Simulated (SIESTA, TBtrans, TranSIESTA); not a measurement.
# 7 atomic layers of AlAs(001), As-terminated, between Al(100) leads (relaxed at zero bias, lead layers held): electron transport, part 3 of 3

A study of how the conductance of 7 atomic layers of AlAs(001), As-terminated, between Al(100) leads (relaxed at zero bias, lead layers held) changes with the level of theory. The current runs along the third cell vector; the first and last atoms are layers of the leads.

SIESTA 5.4.2, TranSIESTA 5.4.2 and TBtrans 5.4.2; PBE, numerical atomic orbitals (DZP), PseudoDojo norm-conserving files converted to PSML; other levels are named step by step (the session's first sound run).

So far, conductance (G₀): step 6 (transmission at zero bias) 0.0699. Also open channels of the lead: step 6 3.17.

### Step 8. Transmission at zero bias

This step: PBE, numerical atomic orbitals (SZP), PseudoDojo norm-conserving files converted to PSML; Hamiltonian of the periodic cell between leads' self-energies (TBtrans 5.4.2).

The input, TBT.fdf:

```
TS.Voltage 0 eV
TBT.HS DEV.TSHS
%block TBT.k
  12 0 0 0.0
  0 12 0 0.0
  0 0 1 0.0
%endblock TBT.k
%block TBT.Contour.line
  from -0.62 eV to 0.62 eV
  delta 0.04 eV
  method mid-rule
%endblock TBT.Contour.line
TBT.T.Bulk true
TBT.DOS.Gf true
TBT.T.Eig 0
TBT.Elecs.Eta 0.0001 eV
%include DEV.fdf
```

Started as:

```sh
> OMP_NUM_THREADS=1 mpirun -n 4 tbtrans TBT.fdf > szp.tbt0.out
```

What it wrote:

```text
[set-up: chosen lines alone; mixer, timer, moment and ruler lines and repeats of a warning are left out throughout]
                           *  WELCOME TO TBtrans  *
reinit: Reading from file TBT.fdf
reinit: System Label: DEV
tbt: Number of transport k-points = 74
tbt: Electronic temperature (reference)             =  300.0000 K
tbt: No applied bias
tbt:           >> Electrodes <<
tbt: >> Left
tbt:   Chemical shift                               =    0.000000 eV
tbt:   Electronic temperature                       =  300.000000 K
[...]
tbt:   Electronic temperature                       =  300.000000 K
tbt:   Electrode self-energy imaginary Eta          =  0.1000E-03 eV
ts:              >> TBtrans contour <<
 Left principal cell is perfect!
 Right principal cell is perfect!
Region (17): [A]-device
  [ 9 -- 25 ]
  [ 1 -- 8 ]
  [ 9 -- 14 ]
  [ 26 -- 33 ]
  [ 19 -- 25 ]
Region (3): [TRI] device region
tbt: [memory] sum of electrode and sparse: 14.077 MB
tbt: Estimated file size of DEV.TBT.nc: 2.808 MB
[...]
Currents (ensure entire Fermi function window):
Left -> Right, V [V] / I [A]:  0.00000     V /  0.00000     A
Left -> Right, V [V] / P [W]:  0.00000     V /  0.00000     W
```

Elapsed: 32 s, on 4 MPI ranks of Arm Neoverse V1, shared host; peak memory 0.25 GiB.

One spin. The transmission by energy, zero at the Fermi level:

energy (eV), transmission and a bar from the least value:
```
   -0.600      0.032 
   -0.560      0.031 
   -0.520      0.033 
   -0.480      0.033 #
   -0.440      0.036 #
   -0.400      0.043 ###
   -0.360      0.051 #####
   -0.320      0.069 ##########
   -0.280      0.088 ###############
   -0.240      0.083 #############
   -0.200      0.077 ############
   -0.160      0.078 ############
   -0.120      0.076 ###########
   -0.080      0.064 ########
   -0.040      0.063 ########
    0.000      0.062 ########
    0.040      0.065 #########
    0.080      0.068 #########
    0.120      0.075 ###########
    0.160      0.088 ###############
    0.200      0.091 ###############
    0.240      0.088 ###############
    0.280      0.099 #################
    0.320      0.139 ############################
    0.360      0.132 ##########################
    0.400      0.142 ############################
    0.440      0.131 ##########################
    0.480      0.111 #####################
    0.520      0.122 #######################
    0.560      0.134 ##########################
    0.600      0.148 ##############################
```

The conductance is 0.0638 G0, 8.7 % under that of the case periodic cell. Per area that is a resistance of 0.0330 Ω µm².

### Step 9. The junction at zero bias, case functional LDA, periodic cell

This step: LDA, numerical atomic orbitals (DZP), PseudoDojo norm-conserving files converted to PSML; periodic run of the junction (SIESTA 5.4.2).

Changed here: functional LDA, periodic cell. The functional moves the levels of the channel against the Fermi level. The electrode was run again at this level first.

The input, DEV.fdf:

```
SystemLabel DEV
NumberOfAtoms 33
NumberOfSpecies 2
%block ChemicalSpeciesLabel
  1 13 Al
  2 33 As
%endblock ChemicalSpeciesLabel
LatticeConstant 1.0 Ang
%block LatticeVectors
  4.040000 0.000000 0.000000
  0.000000 4.040000 0.000000
  0.000000 0.000000 35.734878
%endblock LatticeVectors
AtomicCoordinatesFormat Ang
%block AtomicCoordinatesAndAtomicSpecies
  0.000000 0.000000 1.010000 1
  2.020000 2.020000 1.010000 1
  2.020000 0.000000 3.030000 1
  0.000000 2.020000 3.030000 1
  0.000000 0.000000 5.050000 1
  2.020000 2.020000 5.050000 1
  2.020000 0.000000 7.070000 1
  0.000000 2.020000 7.070000 1
  -0.000000 0.000000 8.912830 1
  2.020000 2.020000 8.997904 1
  2.020000 -0.000000 10.732617 1
  0.000000 2.020000 10.933518 1
  0.000000 0.000000 12.658272 2
  2.020000 0.000000 14.106304 1
  2.020000 2.020000 15.480093 2
  -0.000000 2.020000 16.857800 1
  -0.000000 0.000000 18.233850 2
  2.020000 0.000000 19.611518 1
  2.020000 2.020000 21.062597 2
  2.020000 0.000000 22.994722 1
  -0.000000 2.020000 22.791083 1
  0.000000 -0.000000 24.744877 1
  2.020000 2.020000 24.837643 1
  2.020000 -0.000000 26.711727 1
  0.000000 2.020000 26.725633 1
  0.000000 0.000000 28.664878 1
  2.020000 2.020000 28.664878 1
  2.020000 0.000000 30.684878 1
  0.000000 2.020000 30.684878 1
  0.000000 0.000000 32.704878 1
  2.020000 2.020000 32.704878 1
  2.020000 0.000000 34.724878 1
  0.000000 2.020000 34.724878 1
%endblock AtomicCoordinatesAndAtomicSpecies
XC.Functional LDA
XC.Authors PW92
PAO.BasisSize DZP
PAO.EnergyShift 0.01 Ry
PAO.SplitNorm 0.15
Mesh.Cutoff 250 Ry
ElectronicTemperature 300 K
Spin non-polarized
MaxSCFIterations 200
SCF.MustConverge true
SCF.DM.Tolerance 0.0001
SCF.H.Tolerance 0.001 eV
SCF.Mixer.Method Pulay
SCF.Mixer.Weight 0.05
SCF.Mixer.History 10
WriteMullikenPop 1
%block kgrid.MonkhorstPack
  6 0 0 0.0
  0 6 0 0.0
  0 0 2 0.0
%endblock kgrid.MonkhorstPack
%block TS.Elecs
  Left
  Right
%endblock TS.Elecs
%block TS.Elec.Left
  HS ELEC.TSHS
  DM-init bulk
  chemical-potential Left
  semi-inf-direction -A3
  electrode-position 1
  bulk true
  Eta 0.0001 eV
  Out-of-core true
  tbt.Out-of-core false
%endblock TS.Elec.Left
%block TS.Elec.Right
  HS ELEC.TSHS
  DM-init bulk
  chemical-potential Right
  semi-inf-direction +A3
  electrode-position end -1
  bulk true
  Eta 0.0001 eV
  Out-of-core true
  tbt.Out-of-core false
%endblock TS.Elec.Right
%block TS.ChemPots
  Left
  Right
%endblock TS.ChemPots
%block TS.ChemPot.Left
  mu V/2
  contour.eq
    begin
      C-Left
      T-Left
    end
%endblock TS.ChemPot.Left
%block TS.Contour.C-Left
  part circle
  from -60.0 eV + V/2 to -10 kT + V/2
  points 40
  method g-legendre
%endblock TS.Contour.C-Left
%block TS.Contour.T-Left
  part tail
  from prev to inf
  points 10
  method g-fermi
%endblock TS.Contour.T-Left
%block TS.ChemPot.Right
  mu -V/2
  contour.eq
    begin
      C-Right
      T-Right
    end
%endblock TS.ChemPot.Right
%block TS.Contour.C-Right
  part circle
  from -60.0 eV - V/2 to -10 kT - V/2
  points 40
  method g-legendre
%endblock TS.Contour.C-Right
%block TS.Contour.T-Right
  part tail
  from prev to inf
  points 10
  method g-fermi
%endblock TS.Contour.T-Right
TS.Elecs.Neglect.Principal true
TS.Contours.Eq.Pole 2.5 eV
%block TS.Contours.nEq
  neq
%endblock TS.Contours.nEq
%block TS.Contour.nEq.neq
  part line
  from -|V|/2 - 5 kT to |V|/2 + 5 kT
  delta 0.02 eV
  method mid-rule
%endblock TS.Contour.nEq.neq
Diag.ParallelOverK true
SaveElectrostaticPotential true
DM.UseSaveDM true
SolutionMethod diagon
TS.HS.Save true
```

Started as:

```sh
> OMP_NUM_THREADS=1 mpirun -n 4 siesta DEV.fdf > lda.scf0.out
```

What it wrote:

```text
[...]
initatomlists: Number of atoms, orbitals, and projectors:     33   449   594
siesta: k-grid: Number of k-points = 46
Attempting to read DM from file... Failed...
InitMesh: MESH = 40 x 40 x 360 = 576000
[...]
iscf     Eharris(eV)        E_KS(eV)     FreeEng(eV)     dDmax    Ef(eV) dHmax(eV)
[...]
scf:   20   -13394.027887   -13394.027884   -13394.047019  0.000042 -4.534793  0.002112
   scf:   21   -13394.027888   -13394.027886   -13394.047021  0.000067 -4.534735  0.002959
   scf:   22   -13394.027888   -13394.027887   -13394.047022  0.000044 -4.534724  0.001871
   scf:   23   -13394.027888   -13394.027888   -13394.047022  0.000043 -4.534733  0.000662
[...]
SCF Convergence by DM+H criterion
max |DM_out - DM_in|         :     0.0000425890
max |H_out - H_in|      (eV) :     0.0006615646
SCF cycle converged after 23 iterations
siesta:         Total =  -13394.027888
siesta:         Fermi =      -4.534733
Job completed
```

Elapsed: 3.2 min, on 4 MPI ranks; peak memory 1.7 GiB.

Counted from each run's Fermi level, the end layer's on-site energies lie 0.078 eV from those of the bulk electrode, a step that scatters a little.

### Step 10. Transmission at zero bias

This step: LDA, numerical atomic orbitals (DZP), PseudoDojo norm-conserving files converted to PSML; Hamiltonian of the periodic cell between leads' self-energies (TBtrans 5.4.2).

TBT.fdf is that of step 8.

Started as:

```sh
> OMP_NUM_THREADS=1 mpirun -n 4 tbtrans TBT.fdf > lda.tbt0.out
```

What it wrote:

```text
[set-up: chosen lines alone; mixer, timer, moment and ruler lines and repeats of a warning are left out throughout]
                           *  WELCOME TO TBtrans  *
reinit: Reading from file TBT.fdf
reinit: System Label: DEV
tbt: Number of transport k-points = 74
tbt: Electronic temperature (reference)             =  300.0000 K
tbt: No applied bias
tbt:           >> Electrodes <<
tbt: >> Left
tbt:   Chemical shift                               =    0.000000 eV
tbt:   Electronic temperature                       =  300.000000 K
[...]
tbt:   Electronic temperature                       =  300.000000 K
tbt:   Electrode self-energy imaginary Eta          =  0.1000E-03 eV
ts:              >> TBtrans contour <<
 Left principal cell is perfect!
 Right principal cell is perfect!
Region (17): [A]-device
  [ 9 -- 25 ]
  [ 1 -- 8 ]
  [ 9 -- 14 ]
  [ 26 -- 33 ]
  [ 19 -- 25 ]
Region (3): [TRI] device region
tbt: [memory] sum of electrode and sparse: 23.351 MB
tbt: Estimated file size of DEV.TBT.nc: 3.964 MB
[...]
Currents (ensure entire Fermi function window):
Left -> Right, V [V] / I [A]:  0.00000     V /  0.00000     A
Left -> Right, V [V] / P [W]:  0.00000     V /  0.00000     W
```

Wall time 84 s (4 MPI ranks); peak memory 0.26 GiB.

One spin. Transmission against energy, zero at the Fermi level:

```
energy (eV)  transmission
     -0.600        0.0421
     -0.560        0.0426
     -0.480        0.0452
     -0.440        0.0594
     -0.360        0.0897
     -0.320        0.0889
     -0.240        0.0979
     -0.200        0.0924
     -0.160        0.0880
     -0.080        0.0782
     -0.040        0.0759
      0.000        0.0805
      0.040        0.0798
      0.080        0.0968
      0.160         0.101
      0.200         0.105
      0.240         0.111
      0.280         0.156
      0.320         0.140
      0.360         0.158
      0.400         0.171
      0.440         0.163
      0.480         0.141
      0.560         0.171
      0.600         0.182
```

The conductance is 0.0808 G0, 16 % over that of the case periodic cell. Per area that is a resistance of 0.0261 Ω µm².

### Step 11. The junction at zero bias

This step: PBE, numerical atomic orbitals (DZP), PseudoDojo norm-conserving files converted to PSML; periodic run of the junction (SIESTA 5.4.2).

 The transverse mesh named in this case acts in the transmission step alone.

DEV.fdf: that of step 9 with these lines changed.

```diff
@@ -49,4 +49,4 @@
 %endblock AtomicCoordinatesAndAtomicSpecies
-XC.Functional LDA
-XC.Authors PW92
+XC.Functional GGA
+XC.Authors PBE
 PAO.BasisSize DZP
```

Started as:

```sh
> OMP_NUM_THREADS=1 mpirun -n 4 siesta DEV.fdf > dense.scf0.out
```

What it wrote:

```text
[...]
initatomlists: Number of atoms, orbitals, and projectors:     33   449   594
siesta: k-grid: Number of k-points = 46
Attempting to read DM from file... Failed...
InitMesh: MESH = 40 x 40 x 360 = 576000
[...]
iscf     Eharris(eV)        E_KS(eV)     FreeEng(eV)     dDmax    Ef(eV) dHmax(eV)
[...]
scf:   20   -13368.277537   -13368.277533   -13368.296350  0.000052 -4.318883  0.002236
   scf:   21   -13368.277537   -13368.277535   -13368.296352  0.000072 -4.318789  0.002635
   scf:   22   -13368.277537   -13368.277536   -13368.296353  0.000038 -4.318723  0.001597
   scf:   23   -13368.277538   -13368.277537   -13368.296353  0.000034 -4.318678  0.000938
[...]
SCF Convergence by DM+H criterion
max |DM_out - DM_in|         :     0.0000340288
max |H_out - H_in|      (eV) :     0.0009382796
SCF cycle converged after 23 iterations
siesta:         Total =  -13368.277537
siesta:         Fermi =      -4.318678
Job completed
```

Run time: 3.2 min. Hardware: 4 MPI ranks; peak memory 1.7 GiB.

Counted from each run's Fermi level, the end layer's on-site energies lie 0.077 eV from those of the bulk electrode, a step that scatters a little.

### Step 12. Transmission at zero bias

This step: PBE, numerical atomic orbitals (DZP), PseudoDojo norm-conserving files converted to PSML; Hamiltonian of the periodic cell between leads' self-energies (TBtrans 5.4.2).

TBT.fdf: that of step 10 with these lines changed.

```diff
@@ -3,4 +3,4 @@
 %block TBT.k
-  12 0 0 0.0
-  0 12 0 0.0
+  24 0 0 0.0
+  0 24 0 0.0
   0 0 1 0.0
```

Started as:

```sh
> OMP_NUM_THREADS=1 mpirun -n 4 tbtrans TBT.fdf > dense.tbt0.out
```

What it wrote:

```text
[set-up: chosen lines alone; mixer, timer, moment and ruler lines and repeats of a warning are left out throughout]
                           *  WELCOME TO TBtrans  *
reinit: Reading from file TBT.fdf
reinit: System Label: DEV
tbt: Number of transport k-points = 290
tbt: Electronic temperature (reference)             =  300.0000 K
tbt: No applied bias
tbt:           >> Electrodes <<
tbt: >> Left
tbt:   Chemical shift                               =    0.000000 eV
tbt:   Electronic temperature                       =  300.000000 K
[...]
tbt:   Electronic temperature                       =  300.000000 K
tbt:   Electrode self-energy imaginary Eta          =  0.1000E-03 eV
ts:              >> TBtrans contour <<
 Left principal cell is perfect!
 Right principal cell is perfect!
Region (17): [A]-device
  [ 9 -- 25 ]
  [ 1 -- 8 ]
  [ 9 -- 14 ]
  [ 26 -- 33 ]
  [ 19 -- 25 ]
Region (3): [TRI] device region
tbt: [memory] sum of electrode and sparse: 23.351 MB
tbt: Estimated file size of DEV.TBT.nc: 15.516 MB
[...]
Currents (ensure entire Fermi function window):
Left -> Right, V [V] / I [A]:  0.00000     V /  0.00000     A
Left -> Right, V [V] / P [W]:  0.00000     V /  0.00000     W
```

It took 5.4 min on 4 MPI ranks; peak memory 0.28 GiB.

One spin. The transmission by energy, zero at the Fermi level:

energy (eV), transmission and a bar from the least value:
```
   -0.600      0.041 
   -0.560      0.040 
   -0.520      0.039 
   -0.480      0.040 
   -0.440      0.042 #
   -0.400      0.047 ##
   -0.360      0.052 ###
   -0.320      0.060 #####
   -0.280      0.065 ######
   -0.240      0.071 #######
   -0.200      0.078 #########
   -0.160      0.089 ###########
   -0.120      0.089 ###########
   -0.080      0.089 ###########
   -0.040      0.089 ###########
    0.000      0.082 ##########
    0.040      0.085 ##########
    0.080      0.086 ##########
    0.120      0.092 ############
    0.160      0.089 ###########
    0.200      0.091 ############
    0.240      0.095 ############
    0.280      0.104 ##############
    0.320      0.122 ##################
    0.360      0.127 ###################
    0.400      0.132 #####################
    0.440      0.132 #####################
    0.480      0.144 #######################
    0.520      0.152 #########################
    0.560      0.170 #############################
    0.600      0.174 ##############################
```

The conductance is 0.0855 G0, 22 % over that of the case periodic cell. Per area that is a resistance of 0.0246 Ω µm².

### Step 13. Levels compared

This step: transmission of one junction over levels of basis, functional and code, with cost (SIESTA post-processed).

The levels are set side by side. They share one geometry, unless a row names other leads, so they differ by the settings that each row names.

Times from shared hosts. Ladder, by row:

```
                                 level  program  T at E_F, sum over listed spins  conductance (G0)  r.m.s. of T(E) from the first row  core-minutes, all zero-bias steps
                         periodic cell  TBtrans                          0.06758           0.06989                                  0                               19.6
              basis SZP, periodic cell  TBtrans                           0.0617           0.06383                            0.01391                                9.8
         functional LDA, periodic cell  TBtrans                          0.08052           0.08076                            0.01374                              19.51
periodic cell, transverse k mesh 24×24  TBtrans                          0.08223           0.08547                            0.01414                              35.66
```

1e-10 stands for smaller values and for energies where a level's lead has no channel. Transmission against energy, zero at the Fermi level:

```
energy (eV)  periodic cell  basis SZP, periodic cell  functional LDA, periodic cell  periodic cell, transverse k mesh …
     -0.600         0.0360                    0.0321                         0.0421                              0.0410
     -0.520         0.0363                    0.0326                         0.0413                              0.0394
     -0.440         0.0458                    0.0363                         0.0594                              0.0418
     -0.360         0.0706                    0.0511                         0.0897                              0.0521
     -0.320         0.0918                    0.0688                         0.0889                              0.0601
     -0.240         0.0863                    0.0835                         0.0979                              0.0714
     -0.160         0.0859                    0.0785                         0.0880                              0.0894
     -0.080         0.0696                    0.0637                         0.0782                              0.0890
      0.000         0.0676                    0.0617                         0.0805                              0.0822
      0.080         0.0796                    0.0679                         0.0968                              0.0856
      0.160         0.0901                    0.0880                          0.101                              0.0887
      0.240          0.101                    0.0883                          0.111                              0.0951
      0.360          0.151                     0.132                          0.158                               0.127
      0.400          0.163                     0.142                          0.171                               0.132
      0.440          0.126                     0.131                          0.163                               0.132
      0.520          0.142                     0.122                          0.154                               0.152
      0.600          0.171                     0.148                          0.182                               0.174
```

### Step 14. Outcome

| Item | Value |
| --- | --- |
| conductance, periodic cell | 0.0699 G₀ |
| conductance, basis SZP, periodic cell | 0.0638 G₀ |
| conductance, functional LDA, periodic cell | 0.0808 G₀ |
| conductance, periodic cell, transverse k mesh 24×24 | 0.0855 G₀ |
| largest force component left on a free atom in the relaxation shown, at its settings | 0.0686 eV/Å |

The conductance is 0.0699 G0 by periodic cell and spans 0.0638 (basis SZP, periodic cell) to 0.0855 G0 (periodic cell, transverse k mesh 24×24) over the 4 levels of the ladder counted here; side tests aren't counted. So the choice matters moderately. In the case periodic cell the junction passes 2.2 % of what the lead's channels allow. Among rungs that give a conductance the cost spans 9.8 to 36 core-minutes on shared hosts, where costs within about 30 % count as alike and the number of cycles enters too; among the ladder's rungs the cheapest within 10 % of the conductance by periodic cell is basis SZP, periodic cell, a match at the Fermi level that need not hold over the whole curve. In the case functional LDA, periodic cell T(E) doesn't run one way near the Fermi level; it lies from 0.076 to 0.097 within 0.08 eV. T(E) is not on one transverse mesh throughout (12×12 and 24×24), so differences between cases hold the meshes' errors too. The barrier is strained to the lead's lattice, with one termination and registry; semilocal functionals give it too small a gap. Of the session's 16 records, 4 are not shown: repeated electrode runs and relaxations, cycles of the same form as earlier ones, some side tests of settings, or summaries that rest on unsound runs.

[Logs are printed without paths, hosts, clocks, repeated set-up lines and the standing remarks that a program may print on its own settings, such as how far it seeks lower states.]

[Hosts, paths, dates, database ids (printed as entryN), source tags and the programs' standing remarks are cut or masked in the printed files.]

[The hand estimate by Mott's formula is printed only where it lies within 25 % of the full integral.]
